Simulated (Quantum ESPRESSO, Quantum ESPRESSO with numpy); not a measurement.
# Al7GaAs8 (alloy, x = 0.125, one random ordering in a cell of 16 atoms, cell built by hand): Seebeck coefficient, 900 K against p-type doping, fitted and tested on a withheld row

The structure was built from a prototype and need not be the compound's stable phase.

System: Al7GaAs8 (alloy, x = 0.125, one random ordering in a cell of 16 atoms, cell built by hand), 7 Al, 1 Ga and 8 As in the cell, space group F-43m. Cell as run: a = 8.029, b = 8.029, c = 8.029 Å, angles 60.0, 60.0, 60.0°, 16 atoms.

Method: DFT PBEsol, scalar-relativistic, plane waves, GBRV ultrasoft pseudopotentials (Quantum ESPRESSO 7.5). Settings shared by all rows: cutoff 45 Ry. The valence top is 3-fold degenerate, so holes have several branches whose masses depend on direction. Spin–orbit coupling, left out here, would split a branch off, which lowers the hole density of states and the p-type Seebeck coefficient. Semilocal functionals usually give gaps that are too small, and light masses that are too light along with them. Spin–orbit coupling is left out, which can shift and split bands of the heavier elements.

Mean of the diagonal.

The table, with one value held back:

```tsv
p-type doping (cm⁻³)	Seebeck coefficient, 900 K (μV/K)
1.000e17	555.2
1.000e18	700.1
3.000e18	?
1.000e19	507.7
3.000e19	413.3
1.000e20	310.2
3.000e20	217.7
1.000e21	123.1
```

What Seebeck coefficient, 900 K should the row at p-type doping = 3.000e18 cm⁻³ hold? Fit a suitable law to the other rows.

**Law.** For a non-degenerate semiconductor the Seebeck coefficient moves by (k/e) ln 10 = 198 μV/K for each decade of carriers, a straight line in log10 n. Only rows with |S| over 200 μV/K (a picked bound, near the onset of degeneracy) and past any maximum of |S| are used. In symbols, S = c0 + c1 log10 n, with Seebeck coefficient, 900 K in μV/K.

**Fit.** Least squares on 4 rows: the means are 19.7385 for log10 n and 362.225 for the value; the sums about the means are Sxx = 1.22753 and Sxy = -241.126. So c1 = Sxy/Sxx = -196.432 and c0 = 362.225 − c1 × 19.7385 = 4239.49.

```tsv
p-type doping (cm⁻³)	log10 n	computed	fit	computed − fit
1.000e19	19	507.7	507.28	0.42
3.000e19	19.477	413.3	413.58	-0.28
1.000e20	20	310.2	310.85	-0.65
3.000e20	20.477	217.7	217.15	0.55
```

The slope is -196 μV/K a decade, 99 % of the non-degenerate 198.

**Prediction.** At p-type doping = 3.000e18 cm⁻³, log10 n = 18.477, so the law predicts 610.02 μV/K. The computed value is 610.8 μV/K, 0.78 above the prediction (0.1 % of it). The row lies beyond the fitted rows, so this is an extrapolation. The miss is 1.6 times the rms residual of the fit, 0.49.

Wall times in the study that this comes from, which may hold more runs than are used here (Quantum ESPRESSO's pw.x, PBEsol, Al7GaAs8, 16 atoms, cutoff 45 Ry), all on 4 MPI ranks of Arm Neoverse V2, shared host:

| run | k-mesh | dense mesh | runs | wall time |
| --- | --- | --- | --- | --- |
| SCF | 4×4×4 | – | 2 | 63 to 84 s each |
| cell relaxation | 4×4×4 | – | 1 | 8.1 min |
| states at fixed density | 8×8×8 | 8×8×8 | 1 | 3.8 min |
| bands at fixed density | – | – | 2 | 6.5 to 9.7 min each |

Each time is that of one step. Some steps read the files of earlier runs, which need not all be listed here.

[Launcher and loader lines and one remark on files are left out of these logs.]

[Logs are printed without paths, hosts, clocks, repeated set-up lines and the standing remarks that a program may print on its own settings, such as how far it seeks lower states.]

[Hosts, paths, dates, database ids (printed as entryN), source tags and the programs' standing remarks are cut or masked in the printed files.]
